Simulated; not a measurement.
# HfS2/HfS2 (1T bilayer): converging the G0W0 gap

Aim: see how the G0W0 gap of HfS2/HfS2 (1T bilayer) on PBEsol moves with empty bands and screening cutoff, and what each rung costs.

Method: G0W0 on PBEsol, plane waves, PAW; PAW set soft_1.

## Step 1: The structure

The cell holds 6 atoms: 2 Hf and 4 S. Cell: a = 3.569 Å, b = 3.569 Å, c = 41.200 Å, α = 90.0°, β = 90.0°, γ = 120.0°. Regions: layer 1 (HfS2), 3 atoms (1 Hf and 2 S); layer 2 (HfS2), 3 atoms (1 Hf and 2 S). Vacuum lies along c.

The structure was relaxed with PBEsol-D3(BJ). The runs that relaxed it are not among those shown. Spin-orbit coupling is left out unless a step names it. The Coulomb interaction is cut off across the vacuum.

## Step 2: 270 empty bands, screening to 41 eV

G0W0 replaces the xc potential by the self-energy, built once from these orbitals. Only a window of levels is corrected, while the sums run over the empty bands that the input names. This step takes PAW set soft_1 files.

input.yaml reads:

```yaml
crystal:
  lattice:
    - [3.5688678233, 0.0, 0.0]
    - [-1.7844339116, 3.0907301977, 0.0]
    - [0.0, 0.0, 41.2]
  atoms:
    - { symbol: Hf, position: [0.0, 0.0, 0.4258347697] }
    - { symbol: S, position: [0.3333333333, 0.6666666667, 0.4609932661] }
    - { symbol: S, position: [0.6666666667, 0.3333333333, 0.3905343352] }
    - { symbol: Hf, position: [0.6666666667, 0.3333333333, 0.5741652303] }
    - { symbol: S, position: [0.0, 0.0, 0.6094656648] }
    - { symbol: S, position: [0.3333333333, 0.6666666667, 0.5390067339] }
  periodic: [true, true, false]
kpoints:
  mp_grid: { grid: [6, 6, 1] }
hamiltonian:
  xc: pbesol
  pseudopotentials: { kind: paw, paw: { folder: soft_1 }, xc_functional: pbe }
scf:
  occupations: { method: fixed }
gw:
  n_empty_bands: 270
  ecut_chi: 41
  qp_bands: [v2, c2]
  qp_kpoints: band_edges
  screening: { model: contour_deformation }
```

On the command line:

```bash
$ dft run input.yaml --threads 8 --pin off --max-ram 17510MiB --backend cpu --events-out ev --progress --plain --runs-dir out
```

Numbers of over 12 decimals in the logs are rounded to 6 here.

The log of the run:

```text
Engine: dft, aarch64-unknown-linux-gnu
Pseudopotentials: kind: paw
Pseudopotential: Hf, paw, valence charge 26, recommended cutoff 420 eV (normal), soft_1/Hf.paw
Pseudopotential: S, paw, valence charge 6, recommended cutoff 420 eV (normal), soft_1/S.paw
Functional definition: PBEsol
  exchange = pbesol_x
  correlation = pbesol_c
Crystal: 6 atoms, lattice volume = 454.453 Å³
Basis set: ecut = 420 eV, 8759 PW (Γ)
Bands: 46, of which v1, the nominal top of the filled ones, is band 38 counted from 1 (37 counted from 0)
Symmetry: 12 space group operations
Space group: P-3m1 (ITA 164), of the structure as read, at distance tolerance 7.7e-5 Å
k-points: 7 of 36
Non-local potential: Hf, projectors of the file, l = 0: 3, l = 1: 2, l = 2: 2, l = 3: 3
Non-local potential: S, projectors of the file, l = 0: 2, l = 1: 2, l = 2: 1
PAW form: soft (Blöchl's): semilocal exchange-correlation on the pseudo side does not see the compensation charge
PAW frozen core: Hf, regenerated for the run's functional, and the local potential with it (the file was generated under x = pbe(κ = 0.804, μ = 0.219515), c = pbe(β = 0.066725))
PAW frozen core: S, regenerated for the run's functional, and the local potential with it (the file was generated under x = pbe(κ = 0.804, μ = 0.219515), c = pbe(β = 0.066725))
PAW one-centre angular grid: Hf, 590 points (default); XC on 64 Gauss nodes
PAW one-centre angular grid: S, 110 points (default); XC on 64 Gauss nodes
Initial density: superposition of atomic densities (neutral atoms: chi_scale 0, normalization atom)
Initial wavefunctions: pseudopotential atomic-orbital guess
Functional: x = pbesol(κ = 0.804, μ = 0.123457), c = pbesol(β = 0.046)
SCF iter   1: F=—  HF=-34748.138912 eV  |F-HF|=—  |Δ(HF+E_count)|=         —  Δρ=2.67e-2  dr2=4.84e0  ethr=3.10e-3  ⟨swp⟩=6.9  Hψ=1573  notcnv=0  defer=38
preconditioner: auto → Resta (q_TF=auto, 2.025 Å⁻¹)  ε∞=2.4  [insulator: Δε(μ)=1.726 eV  Ē_g=11.563 eV  n_scr=26 (ndim 8)  ℏωp=13.5 eV  f_vac=0.695  ε∞_Penn≈2.4  vacuum switching on, ρ_ref=9.7e-3 e/Å³]
SCF iter   2: F=—  HF=-34746.683643 eV  |F-HF|=—  |Δ(HF+E_count)|=    1.46e0  Δρ=1.04e-2  dr2=5.78e-1  ethr=3.10e-3  ⟨swp⟩=4.4  Hψ=804  notcnv=0  defer=39
SCF iter   3: F=—  HF=-34746.580654 eV  |F-HF|=—  |Δ(HF+E_count)|=   1.03e-1  Δρ=5.15e-3  dr2=1.19e-1  ethr=7.61e-4  ⟨swp⟩=3.3  Hψ=711  notcnv=0  defer=40
SCF iter   4: F=—  HF=-34746.568032 eV  |F-HF|=—  |Δ(HF+E_count)|=   1.26e-2  Δρ=2.33e-3  dr2=1.76e-2  ethr=1.57e-4  ⟨swp⟩=4.3  Hψ=769  notcnv=0  defer=40
SCF iter   5: F=—  HF=-34746.572737 eV  |F-HF|=—  |Δ(HF+E_count)|=   4.70e-3  Δρ=9.06e-4  dr2=2.94e-2  ethr=2.31e-5  ⟨swp⟩=4.1  Hψ=656  notcnv=0  defer=42
SCF iter   6: F=—  HF=-34746.569309 eV  |F-HF|=—  |Δ(HF+E_count)|=   3.43e-3  Δρ=2.60e-4  dr2=6.58e-4  ethr=2.31e-5  ⟨swp⟩=4.3  Hψ=541  notcnv=0  defer=42
SCF iter   7: F=—  HF=-34746.569276 eV  |F-HF|=—  |Δ(HF+E_count)|=   3.24e-5  Δρ=1.09e-4  dr2=4.84e-5  ethr=8.65e-7  ⟨swp⟩=3.3  Hψ=801  notcnv=0  defer=42
SCF iter   8: F=—  HF=-34746.569296 eV  |F-HF|=—  |Δ(HF+E_count)|=   1.91e-5  Δρ=5.95e-5  dr2=1.77e-5  ethr=6.36e-8  ⟨swp⟩=2.7  Hψ=680  notcnv=0  defer=40
SCF iter   9: F=—  HF=-34746.569323 eV  |F-HF|=—  |Δ(HF+E_count)|=   2.79e-5  Δρ=2.38e-5  dr2=3.33e-6  ethr=2.32e-8  ⟨swp⟩=3.0  Hψ=731  notcnv=0  defer=40
SCF iter  10: F=—  HF=-34746.569323 eV  |F-HF|=—  |Δ(HF+E_count)|=   8.13e-7  Δρ=4.83e-6  dr2=1.08e-7  ethr=4.38e-9  ⟨swp⟩=2.9  Hψ=651  notcnv=0  defer=40
SCF iter  11: F=-34746.569323 eV  HF=-34746.569323 eV  |F-HF|=1.28e-8  |Δ(HF+E_count)|=   4.35e-8  Δρ=1.22e-6  dr2=1.24e-8  ethr=1.32e-10  ⟨swp⟩=23.7  Hψ=2087  notcnv=0
SCF 1 converged in 11 iterations: F = -34746.569323 eV  dr2 = 1.24e-8
  greatest PAW one-centre occupation: 0.998 electrons in one spin orbital (limit 2), on the Hf atom at site 3 (counted from 0), in its partial waves of l = 0
NSCF: frozen V_eff on 7 k-points
G₀W₀ screening: q 1/7
[... further progress lines ...]
SCF converged after 11 iterations
Free energy (F): -34746.569323 eV
Harris-Foulkes:  -34746.569323 eV  (|F-HF|=1.28e-8)
Internal energy: -34746.569323 eV  (E = F + TS)
E sigma→0 (E₀):  -34746.569323 eV
Fermi energy:    -6.220907 eV
--- Per-component energies (eV) ---
  E_band       = -1574.380619
  E_kinetic    = 1236.322983
  E_local      = -332373.919023  (includes V_loc(G=0)·N_el)
  E_nonlocal   = 274.872859
  E_hartree    = 165146.371762
  E_xc         = -881.034463
  E_vxc        = -839.197973  (∫ρ·V_xc dr)
  E_paw        = -17523.445306  (= ΣΔE_a)
  E_vpaw       = -165.239513  (= ΣTr[D̂ρ^β])
  E_aug_tail   = 0.000174  (compensation charges beyond the density's cutoff)
  E_ewald      = 149371.511782
  E_core_change = 2.749910  (= ΣΔE_core)
  E_smearing   = -0.000000  (= −TS)
  E_closure    = 0.000000  (closes the sum)
  Σ components = -34746.569323   (vs F -34746.569323, Δ=0.00e0)
--- Band table (eV; the first three rows and the last of 7) ---
  k-point 0: bands = [... 34 lower, -6.3153, -6.3153, -6.2209, -6.2209, -4.3147, -4.3147, -4.3122, -4.3122, ... 4 higher]
  k-point 1: bands = [... 34 lower, -7.2363, -6.9464, -6.8671, -6.4658, -4.5113, -4.4439, -3.4939, -3.4618, ... 4 higher]
  k-point 2: bands = [... 34 lower, -7.5553, -7.4023, -7.3200, -6.9932, -5.1391, -4.9364, -2.5291, -2.4900, ... 4 higher]
  k-point 6: bands = [... 34 lower, -8.3002, -8.2134, -8.2134, -7.7332, -3.5041, -3.5041, -2.8703, -2.7032, ... 4 higher]
--- G₀W₀: contour deformation, 7 samples at zero and on the imaginary axis and 1 off it, 36 q-points, 270 empty bands' worth ---
  eigenvalues of the whole cell's RPA ε∞ on this k-mesh (on a slab, of 1 + 4πα/V) = 1.2334, 4.5327, 4.5327; static W/v taken at q = 0 is 0.391061
  gw.qp_kpoints: band_edges: 5 of 7 stored k-points solved, in 1 pass; an edge of the gap read off the rows below is read off those points alone
    valence top: of the k-points left out ik 5 came nearest to being solved in a further pass, in band 38 (counted from 1, as in the quasiparticle table): it holds the edge there only if its correction is more favourable than any solved in that band by at least 1.146 eV; those differ by 0.116 eV
    conduction bottom: of the k-points left out ik 5 came nearest to being solved in a further pass, in band 39 (counted from 1, as in the quasiparticle table): it holds the edge there only if its correction is more favourable than any solved in that band by at least 1.015 eV; those differ by 0.178 eV
    ik  band        ε_KS         Σx   Σc(E_QP)       V_xc       Z   E_QP_lin       E_QP  E_QP is
     0    37     -6.2209   -18.7168     2.1005   -16.5071  0.7390    -6.3304    -6.3301  root
     0    38     -6.2209   -18.7168     2.1005   -16.5071  0.7390    -6.3304    -6.3301  root
     0    39     -4.3147   -10.8768    -4.2709   -16.1446  0.7401    -3.2775    -3.3178  root
     0    40     -4.3147   -10.8768    -4.2709   -16.1446  0.7401    -3.2775    -3.3178  root
     1    37     -6.8671   -18.1718     2.0310   -16.0209  0.7335    -6.9874    -6.9870  root
     1    38     -6.4658   -18.0965     2.2352   -15.7106  0.7322    -6.6172    -6.6166  root
     1    39     -4.5113   -10.5613    -3.9951   -15.4761  0.7419    -3.5597    -3.5916  root
     1    40     -4.4439   -10.5919    -4.0375   -15.5580  0.7410    -3.4822    -3.5153  root
     2    37     -7.3200   -18.4626     2.4129   -15.8539  0.7271    -7.5169    -7.5158  root
     2    38     -6.9932   -18.0558     2.3381   -15.5618  0.7243    -7.1499    -7.1490  root
     2    39     -5.1391   -10.1256    -3.6795   -14.6498  0.7477    -4.2702    -4.2945  root
     2    40     -4.9364   -10.4551    -3.6717   -14.9868  0.7437    -4.0493    -4.0764  root
     3    37     -7.3640   -18.0384     2.4914   -15.3435  0.7195    -7.5691    -7.5675  root
     3    38     -7.3072   -18.7274     2.5776   -15.9250  0.7271    -7.5337    -7.5321  root
     3    39     -5.3543   -10.2858    -3.4909   -14.5961  0.7476    -4.5129    -4.5349  root
     3    40     -5.1029   -10.7337    -3.4640   -15.0377  0.7431    -4.2383    -4.2629  root
     4    37     -7.2196   -18.2430     2.6101   -15.4064  0.7175    -7.4480    -7.4461  root
     4    38     -6.6528   -18.3220     2.3347   -15.8443  0.7286    -6.7964    -6.7958  root
     4    39     -4.0818   -10.4857    -4.2774   -15.6903  0.7337    -3.1205    -3.1546  root
     4    40     -3.9083   -10.5981    -4.3307   -15.8684  0.7305    -2.9313    -2.9687  root
```

Run time: 70 s. Hardware: 8 threads of Arm Neoverse V1, shared host; peak memory 3.3 GiB; 8.7 min of CPU time.

This step gave:

```
bands summed                                 : 308
plane waves in the screening matrix          : 241
q-points in the mesh                         : 36
G0W0 gap on the mesh                         : 1.795 eV
k of the valence top                         : 0, 0, 0
k of the conduction bottom                   : 0, -0.5, 0
starting gap on the mesh                     : 0.8666 eV
Z at the valence top                         : 0.7390
Z at the conduction bottom                   : 0.7476
least direct G0W0 gap on the computed points : 2.855 eV
```

The gap on the mesh goes from 0.87 eV to 1.80 eV, a correction of +0.93 eV. Between the two edge states, bare exchange in place of the xc potential would open the gap by 6.52 eV, and correlation takes back 5.59 eV.

## Step 3: 670 empty bands, screening to 75 eV

Bands and screening cutoff are moved together, since each hides the error of the other.

Edit input.yaml of step 2 so:

```diff
@@ -20,5 +20,6 @@
   occupations: { method: fixed }
+  convergence: { dr2_threshold: 1.0e-10 }
 gw:
-  n_empty_bands: 270
-  ecut_chi: 41
+  n_empty_bands: 670
+  ecut_chi: 75.0
   qp_bands: [v2, c2]
```

The log of the run:

```text
[...]
Crystal: 6 atoms, lattice volume = 454.453 Å³
Basis set: ecut = 420 eV, 8759 PW (Γ)
Bands: 46, of which v1, the nominal top of the filled ones, is band 38 counted from 1 (37 counted from 0)
[... 1 set-up line as in the run before ...]
[...]
k-points: 7 of 36
[...]
SCF iter   1: F=—  HF=-34748.138912 eV  |F-HF|=—  |Δ(HF+E_count)|=         —  Δρ=2.67e-2  dr2=4.84e0  ethr=3.10e-3  ⟨swp⟩=6.9  Hψ=1573  notcnv=0  defer=38
[...]
SCF iter  14: F=-34746.569323 eV  HF=-34746.569323 eV  |F-HF|=2.84e-10  |Δ(HF+E_count)|=  1.46e-11  Δρ=4.32e-8  dr2=2.12e-11  ethr=1.00e-12  ⟨swp⟩=24.1  Hψ=2123  notcnv=0
SCF 1 converged in 14 iterations: F = -34746.569323 eV  dr2 = 2.12e-11
[...]
NSCF: frozen V_eff on 7 k-points
G₀W₀ screening: q 1/7
[... further progress lines ...]
SCF converged after 14 iterations
Free energy (F): -34746.569323 eV
[...]
Internal energy: -34746.569323 eV  (E = F + TS)
E sigma→0 (E₀):  -34746.569323 eV
Fermi energy:    -6.220928 eV
[...]
--- Band table (eV; the first three rows and the last of 7) ---
  k-point 0: bands = [... 34 lower, -6.3153, -6.3153, -6.2209, -6.2209, -4.3148, -4.3148, -4.3123, -4.3123, ... 4 higher]
  k-point 1: bands = [... 34 lower, -7.2363, -6.9464, -6.8672, -6.4658, -4.5114, -4.4440, -3.4940, -3.4618, ... 4 higher]
  k-point 2: bands = [... 34 lower, -7.5553, -7.4023, -7.3200, -6.9932, -5.1391, -4.9364, -2.5292, -2.4900, ... 4 higher]
  k-point 6: bands = [... 34 lower, -8.3002, -8.2134, -8.2134, -7.7333, -3.5041, -3.5041, -2.8703, -2.7033, ... 4 higher]
[...]
bands read: the sum over 708 bands ends inside a degenerate multiplet in 1 slot, whose members it reads at an even weight; the widest, k=6: bands 708 to 709 (counted from 1) at 1/2 each
[...]
0    37     -6.2209   -18.7168     1.8003   -16.5071  0.7307    -6.6351    -6.6303  root
     0    38     -6.2209   -18.7168     1.8003   -16.5071  0.7307    -6.6351    -6.6303  root
     0    39     -4.3148   -10.8768    -4.5152   -16.1446  0.7344    -3.5409    -3.5621  root
     0    40     -4.3148   -10.8768    -4.5152   -16.1446  0.7344    -3.5409    -3.5621  root
     1    37     -6.8672   -18.1717     1.7550   -16.0209  0.7261    -7.2681    -7.2630  root
     1    38     -6.4658   -18.0965     1.9601   -15.7106  0.7236    -6.8973    -6.8916  root
     1    39     -4.5114   -10.5613    -4.2311   -15.4761  0.7362    -3.8111    -3.8276  root
     1    40     -4.4440   -10.5919    -4.2744   -15.5580  0.7352    -3.7351    -3.7522  root
[...]
4    37     -7.2196   -18.2430     2.3589   -15.4064  0.7097    -7.7062    -7.6972  root
     4    38     -6.6529   -18.3220     2.0585   -15.8443  0.7199    -7.0777    -7.0720  root
     4    39     -4.0819   -10.4857    -4.5157   -15.6903  0.7280    -3.3751    -3.3929  root
     4    40     -3.9083   -10.5981    -4.5744   -15.8684  0.7245    -3.1929    -3.2125  root
```

Elapsed: 5.7 min, on 8 threads; peak memory 9 GiB; 43 min of CPU time.

Numbers from this step:

```yaml
bands_summed: 708
plane_waves_in_the_screening_matrix: 713
q_points_in_the_mesh: 36
g0w0_gap_on_the_mesh: 1.876 eV
k_of_the_valence_top: 0, 0, 0
k_of_the_conduction_bottom: 0, -0.5, 0
starting_gap_on_the_mesh: 0.8666 eV
z_at_the_valence_top: 0.7307
z_at_the_conduction_bottom: 0.7421
least_direct_g0w0_gap_on_the_computed_points: 2.896 eV
```

Against the run with 6×6×1 mesh, 270 empty bands, screening to 41 eV, PAW set soft_1 files, the gap moves by +0.08 eV.

## Step 4: Side by side

Times are wall times on 8 threads of Arm Neoverse V1, shared host, good to a factor of about two.

| mesh | files | frequency | bands summed | cutoff (eV) | start (eV) | G0W0 (eV) | time | host memory (GiB) |
| --- | --- | --- | --- | --- | --- | --- | --- | --- |
| 6×6×1 | PAW set soft_1 | contour deformation | 308 | 41 | 0.867 | 1.795 | 70 s | 3.3 |
| 6×6×1 | PAW set soft_1 | contour deformation | 708 | 75 | 0.867 | 1.876 | 5.7 min | 9.0 |

The parts of the quasiparticle energy at the two band edges (eV; QP = start + Σx + Σc − Vxc):

| run | edge | start | Σx | Σc | Vxc | Z | QP |
| --- | --- | --- | --- | --- | --- | --- | --- |
| 308 bands | valence top | -6.22 | -18.72 | 2.10 | -16.51 | 0.74 | -6.33 |
| 308 bands | conduction bottom | -5.35 | -10.29 | -3.49 | -14.60 | 0.75 | -4.53 |
| 708 bands | valence top | -6.22 | -18.72 | 1.80 | -16.51 | 0.73 | -6.63 |
| 708 bands | conduction bottom | -5.35 | -10.29 | -3.71 | -14.60 | 0.74 | -4.75 |

## Step 5: Summary of results

* 308 bands, 41 eV: 1.795 eV
* 708 bands, 75 eV: 1.876 eV
* estimated limit in bands and cutoff: 1.94 eV
* mesh and start: 6×6×1, PBEsol

What this shows: A line in one over the bands through the two rungs gives 1.94 eV, +0.06 eV from the top rung; with two points alone it is an unchecked estimate. The rungs stand 0.14 eV (308 bands) and 0.06 eV (708 bands) from it. From 308 to 708 bands the gap moves by +0.08 eV while the time grows 4.9-fold. Σc changes by −0.30 eV at the valence top and −0.22 eV at the conduction bottom, so the levels themselves move more than the gap between them. The mesh in the plane is coarse for a sheet; gap and any exciton binding can still move on denser ones. The many-body steps are scalar-relativistic: spin-orbit coupling is not in them.

[Paths, hosts, dates, memory and timing lines, banners, echoed tables and standing remarks are left out of the program output.]

[Logs are printed without paths, hosts, clocks, repeated set-up lines and the standing remarks that a program may print on its own settings, such as how far it seeks lower states.]

[Runs of the session that timed out or met a known fault of the program may be left out.]

[Cells called generated may have been cut or substituted from an entry of the Crystallography Open Database or the Materials Project.]

[Hosts, paths, dates, database ids (printed as entryN), source tags and the programs' standing remarks are cut or masked in the printed files.]
